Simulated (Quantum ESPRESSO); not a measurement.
# Pt(100) under a row of overlayers, part 10 of 11

Wanted: work-function changes of Pt(100) along a row of adsorbates.

Quantum ESPRESSO 7.5; plane-wave DFT, PBE, GBRV ultrasoft pseudopotentials.

So far. Step 15 (Projected density of states, Sn overlayer): The atomic orbitals miss 0.1 % of the occupied states; for empty states the projections can miss much more. Step 16 (Relaxation with pw.x, Pb overlayer): The relaxation lowers the energy by 53 meV an atom. On the free atoms the largest force ends at 0.017 eV/Å.

## (17) Self-consistent run, Pb overlayer, with startingpot = atomic

File Pb.esm.try.in:

```
&control
  prefix = 'Pb.esm'
  outdir = './out'
  pseudo_dir = './pseudo'
  calculation = 'scf'
  tprnfor = .true.
/
&system
  ibrav = 0
  nat = 6
  ntyp = 2
  ecutwfc = 40
  ecutrho = 200
  occupations = 'smearing'
  smearing = 'mv'
  degauss = 0.02
  assume_isolated = 'esm'
  esm_bc = 'bc1'
/
&electrons
  conv_thr = 1e-07
  mixing_beta = 0.4
  electron_maxstep = 120
  mixing_mode = 'local-TF'
/
ATOMIC_SPECIES
  Pt  195.0840  pt_pbe_v1.4.uspp.F.UPF
  Pb  207.2000  pb_pbe_v1.uspp.F.UPF
CELL_PARAMETERS angstrom
  2.77185858225127 0.00000000000000 0.00000000000000
  0.00000000000000 2.77185858225127 0.00000000000000
  0.00000000000000 0.00000000000000 26.84000000000000
ATOMIC_POSITIONS crystal
  Pt  0.000000000000 0.000000000000 -0.192811626300
  Pt  0.500000000000 0.500000000000 -0.119786291000
  Pt  0.000000000000 0.000000000000 -0.046760955700
  Pt  0.500000000000 0.500000000000 0.028744001100
  Pt  0.000000000000 0.000000000000 0.105200928200
  Pb  0.500000000000 0.500000000000 0.192811626300
K_POINTS automatic
  10 10 1 0 0 0
```

Command:

```bash
OMP_NUM_THREADS=1 mpirun -n 4 pw.x -nk 4 -in Pb.esm.try.in > Pb.esm.try.out
```

The program printed:

```text
[banner, memory and clock lines left out]
Program PWSCF v.7.5 starts

          URL

     Message from routine setup:
     using ibrav=0 with symmetry is DISCOURAGED, use correct ibrav instead

     G-vector sticks info

     bravais-lattice index     =            0
     lattice parameter (alat)  =       5.2381  a.u.
     unit-cell volume          =    1391.6219 (a.u.)^3
     number of atoms/cell      =            6
     number of atomic types    =            2
     number of electrons       =        94.00
     number of Kohn-Sham states=           56
     kinetic-energy cutoff     =      40.0000  Ry
     charge density cutoff     =     200.0000  Ry
     scf convergence threshold =      1.0E-07
     mixing beta               =       0.4000
     number of iterations used =            8  local-TF  mixing
     Exchange-correlation= SLA  PW   PBE  PBE
                           (   1   4   3   4   0   0   0)

     Effective Screening Medium Method
     Boundary Conditions: Vacuum-Slab-Vacuum
     total charge in unit cell        =   0.0000
     grid points for fit at edges     =        4

     celldm(1)=   5.238054  celldm(2)=   0.000000  celldm(3)=   0.000000
     celldm(4)=   0.000000  celldm(5)=   0.000000  celldm(6)=   0.000000

     crystal axes: (cart. coord. in units of alat)
               a(1) = (   1.000000   0.000000   0.000000 )
               a(2) = (   0.000000   1.000000   0.000000 )
               a(3) = (   0.000000   0.000000   9.683034 )

     reciprocal axes: (cart. coord. in units 2 pi/alat)
               b(1) = (  1.000000  0.000000  0.000000 )
               b(2) = (  0.000000  1.000000  0.000000 )
               b(3) = (  0.000000  0.000000  0.103273 )

     PseudoPot. # 1 for Pt read from file:
     ./pseudo/pt_pbe_v1.4.uspp.F.UPF
     Pseudo is Ultrasoft + core correction, Zval = 16.0
     Generated by new atomic code, or converted to UPF format
     Using radial grid of  985 points,  6 beta functions with:
                l(1) =   0
                l(2) =   0
                l(3) =   1
                l(4) =   1
                l(5) =   2
                l(6) =   2
     Q(r) pseudized with  8 coefficients,  rinner =    1.300   1.300   1.300
                                                       1.300   1.300

     PseudoPot. # 2 for Pb read from file:
     ./pseudo/pb_pbe_v1.uspp.F.UPF
     Pseudo is Ultrasoft + core correction, Zval = 14.0
     Generated by new atomic code, or converted to UPF format
     Using radial grid of  899 points,  6 beta functions with:
                l(1) =   0
                l(2) =   0
                l(3) =   1
                l(4) =   1
                l(5) =   2
                l(6) =   2
     Q(r) pseudized with  6 coefficients,  rinner =    1.000   1.000   1.000
                                                       1.000   1.000

[...]
estimated scf accuracy    <    9860.73453308 Ry

     iteration #113     ecut=    40.00 Ry     beta= 0.40
     Davidson diagonalization with overlap
     ethr =  1.00E-02,  avg # of iterations =  2.1

     negative rho (up, down):  2.398E+00 0.000E+00

     total energy              =   -1322.98606889 Ry
     estimated scf accuracy    <    6918.97458510 Ry

     iteration #114     ecut=    40.00 Ry     beta= 0.40
     Davidson diagonalization with overlap
     ethr =  1.00E-02,  avg # of iterations =  2.4

     negative rho (up, down):  1.847E+00 0.000E+00

     total energy              =   -1172.75327215 Ry
     estimated scf accuracy    <    9202.68787370 Ry

     iteration #115     ecut=    40.00 Ry     beta= 0.40
     Davidson diagonalization with overlap
     c_bands:  1 eigenvalues not converged
     ethr =  1.00E-02,  avg # of iterations = 37.1

     negative rho (up, down):  2.478E+00 0.000E+00

     total energy              =   -1290.85132798 Ry
     estimated scf accuracy    <     766.84765673 Ry

     iteration #116     ecut=    40.00 Ry     beta= 0.40
     Davidson diagonalization with overlap
     c_bands:  1 eigenvalues not converged
     c_bands:  1 eigenvalues not converged
     ethr =  1.00E-02,  avg # of iterations = 36.7

     negative rho (up, down):  2.072E+00 0.000E+00

     total energy              =   -1237.34347928 Ry
     estimated scf accuracy    <   12338.50937956 Ry

     iteration #117     ecut=    40.00 Ry     beta= 0.40
     Davidson diagonalization with overlap
     c_bands:  3 eigenvalues not converged
     c_bands:  5 eigenvalues not converged
     c_bands:  4 eigenvalues not converged
     c_bands:  3 eigenvalues not converged
     c_bands:  5 eigenvalues not converged
     ethr =  1.00E-02,  avg # of iterations = 17.2

     negative rho (up, down):  1.187E+00 0.000E+00

     total energy              =    -801.11044687 Ry
     estimated scf accuracy    <    7837.01866421 Ry

     iteration #118     ecut=    40.00 Ry     beta= 0.40
     Davidson diagonalization with overlap
     ethr =  1.00E-02,  avg # of iterations = 30.8

     negative rho (up, down):  1.463E+00 0.000E+00

     total energy              =   -1221.25428114 Ry
     estimated scf accuracy    <     293.27763208 Ry

     iteration #119     ecut=    40.00 Ry     beta= 0.40
     Davidson diagonalization with overlap
     ethr =  1.00E-02,  avg # of iterations =  1.7

     negative rho (up, down):  1.746E+00 0.000E+00

     total energy              =   -1223.04535622 Ry
     estimated scf accuracy    <     211.63178801 Ry

     iteration #120     ecut=    40.00 Ry     beta= 0.40
     Davidson diagonalization with overlap
     ethr =  1.00E-02,  avg # of iterations =  1.2

     negative rho (up, down):  1.291E+00 0.000E+00

     total energy              =   -1244.79084499 Ry
     estimated scf accuracy    <     244.32747030 Ry

     End of self-consistent calculation

     convergence NOT achieved after 120 iterations: stopping

     XML data file, charge density

                                        0.00s GPU  (   13743 calls)

Note: The following floating-point exceptions are signalling: IEEE_DIVIDE_BY_ZERO IEEE_UNDERFLOW_FLAG
Note: The following floating-point exceptions are signalling: IEEE_DIVIDE_BY_ZERO IEEE_UNDERFLOW_FLAG
Note: The following floating-point exceptions are signalling: IEEE_DIVIDE_BY_ZERO IEEE_UNDERFLOW_FLAG
Note: The following floating-point exceptions are signalling: IEEE_DIVIDE_BY_ZERO IEEE_UNDERFLOW_FLAG
```

Elapsed: 28 min, on 4 MPI ranks of Arm Neoverse V1, shared host; peak memory 0.69 GiB.

The run ended without convergence. The estimated SCF accuracy went from 2.97e+03 Ry in the first cycle kept to 14.8 Ry at best and 244 Ry in the last.

From atomic densities this run did not converge under open boundaries; a start from the density of a periodic run is one way round.

## (18) Ground state, Pb overlayer

Pb.esm.pre.in, as its differences from the input of step 17:

```diff
@@ -1,3 +1,3 @@
 &control
-  prefix = 'Pb.esm'
+  prefix = 'Pb.esm.pre'
   outdir = './out'
@@ -16,7 +16,5 @@
   degauss = 0.02
-  assume_isolated = 'esm'
-  esm_bc = 'bc1'
 /
 &electrons
-  conv_thr = 1e-07
+  conv_thr = 1e-05
   mixing_beta = 0.4
```

Command:

```bash
OMP_NUM_THREADS=1 mpirun -n 4 pw.x -nk 4 -in Pb.esm.pre.in > Pb.esm.pre.out
```

The program printed:

```text
[banner, memory and clock lines left out]
Program PWSCF v.7.5 starts
[citation notice left out]

[...]
Message from routine setup:
[...]
bravais-lattice index     =            0
     lattice parameter (alat)  =       5.2381  a.u.
     unit-cell volume          =    1391.6219 (a.u.)^3
     number of atoms/cell      =            6
     number of atomic types    =            2
     number of electrons       =        94.00
     number of Kohn-Sham states=           56
     kinetic-energy cutoff     =      40.0000  Ry
     charge density cutoff     =     200.0000  Ry
     scf convergence threshold =      1.0E-05
     mixing beta               =       0.4000
     number of iterations used =            8  local-TF  mixing
     Exchange-correlation= SLA  PW   PBE  PBE
                           (   1   4   3   4   0   0   0)

[...]
PseudoPot. # 1 for Pt read from file:
     ./pseudo/pt_pbe_v1.4.uspp.F.UPF
     Pseudo is Ultrasoft + core correction, Zval = 16.0
     Generated by new atomic code, or converted to UPF format
     Using radial grid of  985 points,  6 beta functions with:
                l(1) =   0
                l(2) =   0
                l(3) =   1
                l(4) =   1
                l(5) =   2
                l(6) =   2
     Q(r) pseudized with  8 coefficients,  rinner =    1.300   1.300   1.300
                                                       1.300   1.300

     PseudoPot. # 2 for Pb read from file:
     ./pseudo/pb_pbe_v1.uspp.F.UPF
     Pseudo is Ultrasoft + core correction, Zval = 14.0
     Generated by new atomic code, or converted to UPF format
     Using radial grid of  899 points,  6 beta functions with:
                l(1) =   0
                l(2) =   0
                l(3) =   1
                l(4) =   1
                l(5) =   2
                l(6) =   2
     Q(r) pseudized with  6 coefficients,  rinner =    1.000   1.000   1.000
                                                       1.000   1.000

     atomic species   valence    mass     pseudopotential
     Pt               16.00   195.08400     Pt( 1.00)
     Pb               14.00   207.20000     Pb( 1.00)

      8 Sym. Ops. (no inversion) found

[...]
number of k points=    21  Marzari-Vanderbilt smearing, width (Ry)=  0.0200
[...]
Dense  grid:    66601 G-vectors     FFT dimensions: (  24,  24, 240)

     Smooth grid:    47617 G-vectors     FFT dimensions: (  24,  24, 216)

     Check: negative core charge=   -0.000003

     Initial potential from superposition of free atoms

     starting charge      91.4976, renormalised to      94.0000

     negative rho (up, down):  9.780E-01 0.000E+00
     Starting wfcs are   69 randomized atomic wfcs

     per-process dynamical memory:    79.7 Mb

     Self-consistent Calculation

     iteration #  1     ecut=    40.00 Ry     beta= 0.40
     Davidson diagonalization with overlap
     ethr =  1.00E-02,  avg # of iterations =  7.5

     negative rho (up, down):  1.013E+00 0.000E+00

     total energy              =   -1220.00169915 Ry
     estimated scf accuracy    <     701.54751790 Ry

     iteration #  2     ecut=    40.00 Ry     beta= 0.40
[...]
negative rho (up, down):  1.017E+00 0.000E+00

[...]
total energy              =   -1216.30876150 Ry
     estimated scf accuracy    <     206.95093598 Ry

     iteration #  3     ecut=    40.00 Ry     beta= 0.40
[...]
negative rho (up, down):  1.024E+00 0.000E+00

[...]
total energy              =   -1219.05753252 Ry
     estimated scf accuracy    <      32.20248192 Ry

     iteration #  4     ecut=    40.00 Ry     beta= 0.40
[...]
negative rho (up, down):  1.052E+00 0.000E+00

[...]
total energy              =   -1216.64065940 Ry
     estimated scf accuracy    <      23.15508129 Ry

     iteration #  5     ecut=    40.00 Ry     beta= 0.40
[...]
negative rho (up, down):  9.829E-01 0.000E+00

[...]
total energy              =   -1217.44913722 Ry
     estimated scf accuracy    <       5.21327637 Ry

     iteration #  6     ecut=    40.00 Ry     beta= 0.40
[...]
negative rho (up, down):  9.835E-01 0.000E+00

[...]
total energy              =   -1217.41567442 Ry
     estimated scf accuracy    <      10.25570163 Ry

[...]
iteration # 21     ecut=    40.00 Ry     beta= 0.40
[...]
negative rho (up, down):  9.232E-01 0.000E+00

[...]
total energy              =   -1217.49044927 Ry
     estimated scf accuracy    <       0.00044254 Ry

     iteration # 22     ecut=    40.00 Ry     beta= 0.40
[...]
negative rho (up, down):  9.205E-01 0.000E+00

[...]
total energy              =   -1217.49042639 Ry
     estimated scf accuracy    <       0.00018847 Ry

     iteration # 23     ecut=    40.00 Ry     beta= 0.40
[...]
negative rho (up, down):  9.189E-01 0.000E+00

[...]
total energy              =   -1217.49040953 Ry
     estimated scf accuracy    <       0.00006100 Ry

     iteration # 24     ecut=    40.00 Ry     beta= 0.40
[...]
negative rho (up, down):  9.186E-01 0.000E+00

[...]
End of self-consistent calculation

          k = 0.0000 0.0000 0.0000 (  6007 PWs)   bands (ev):

   -45.3280 -45.1209 -45.0944 -45.0944 -44.9908 -44.9908 -44.9533 -44.8584
   -44.8584 -44.7412 -44.6626 -44.6626 -44.4352 -44.4352 -44.3587 -11.1659
   -10.4869  -9.4884  -9.4884  -9.3101  -5.3854  -1.9575  -0.7212   0.5518
     0.9729   1.3116   1.3389   1.9261   2.5856   3.2489   3.7077   3.7656
     4.2456   4.2456   5.0071   5.0071   5.1218   5.2047   5.8140   5.9626
     5.9626   6.2580   6.6417   6.6990   7.0292   7.0292   7.1015   7.4877
     7.7139   7.8479   7.8479   8.9269  10.3294  11.5177  12.3552  13.0866

          k = 0.0000 0.1000 0.0000 (  5981 PWs)   bands (ev):

   -45.3225 -45.1499 -45.0903 -45.0893 -45.0206 -44.9899 -44.9487 -44.8817
   -44.8568 -44.7399 -44.6850 -44.6611 -44.4584 -44.4336 -44.3566 -11.0835
   -10.4081  -9.5629  -9.4824  -9.3638  -5.1937  -1.7019  -0.4954   0.7541
     1.1652   1.4890   1.5271   2.0876   2.7085   3.3288   3.7778   3.8585
     4.1538   4.3047   4.5853   4.9712   4.9796   5.3455   5.7401   5.7699
     5.8505   6.2043   6.4402   6.5780   6.7330   6.9675   7.2464   7.3408
     7.5807   7.9095   8.1167   9.8513  10.6622  11.7091  12.5574  13.1959

[...]
the Fermi energy is     7.6361 ev

!    total energy              =   -1217.49041717 Ry
     estimated scf accuracy    <       0.00000945 Ry
     smearing contrib. (-TS)   =      -0.00112658 Ry
     internal energy E=F+TS    =   -1217.48929058 Ry

     The total energy is F=E-TS. E is the sum of the following terms:
     one-electron contribution =  -10523.98802464 Ry
     hartree contribution      =    5300.43550020 Ry
     xc contribution           =    -348.05629573 Ry
     ewald contribution        =    4354.11952958 Ry

     convergence has been achieved in  24 iterations

     negative rho (up, down):  9.186E-01 0.000E+00

     Forces acting on atoms (cartesian axes, Ry/au):

     atom    1 type  1   force =     0.00000000    0.00000000   -0.00198796
     atom    2 type  1   force =     0.00000000    0.00000000   -0.00973732
     atom    3 type  1   force =     0.00000000    0.00000000    0.01252261
     atom    4 type  1   force =     0.00000000    0.00000000   -0.00019714
     atom    5 type  1   force =     0.00000000    0.00000000    0.00109362
     atom    6 type  2   force =     0.00000000    0.00000000   -0.00169381

     Total force =     0.016115     Total SCF correction =     0.017449
     SCF correction compared to forces is large: reduce conv_thr to get better values

[...]
```

It took 1.9 min on 4 MPI ranks; peak memory 0.56 GiB.

Read from the output:

| Quantity | Value |
| --- | --- |
| free energy | -16564.8010 eV |
| Fermi energy | 7.636 eV |

(Part 10 of 11 ends here.)

[Logs are printed without paths, hosts, clocks, repeated set-up lines and the standing remarks that a program may print on its own settings, such as how far it seeks lower states.]

[Hosts, paths, dates, database ids (printed as entryN), source tags and the programs' standing remarks are cut or masked in the printed files.]

[Maps of the electrostatic potential energy from the unnamed code leave out the sawtooth potential of an applied field or a dipole correction, so their vacuum need not be flat; planar profiles and work functions include it.]
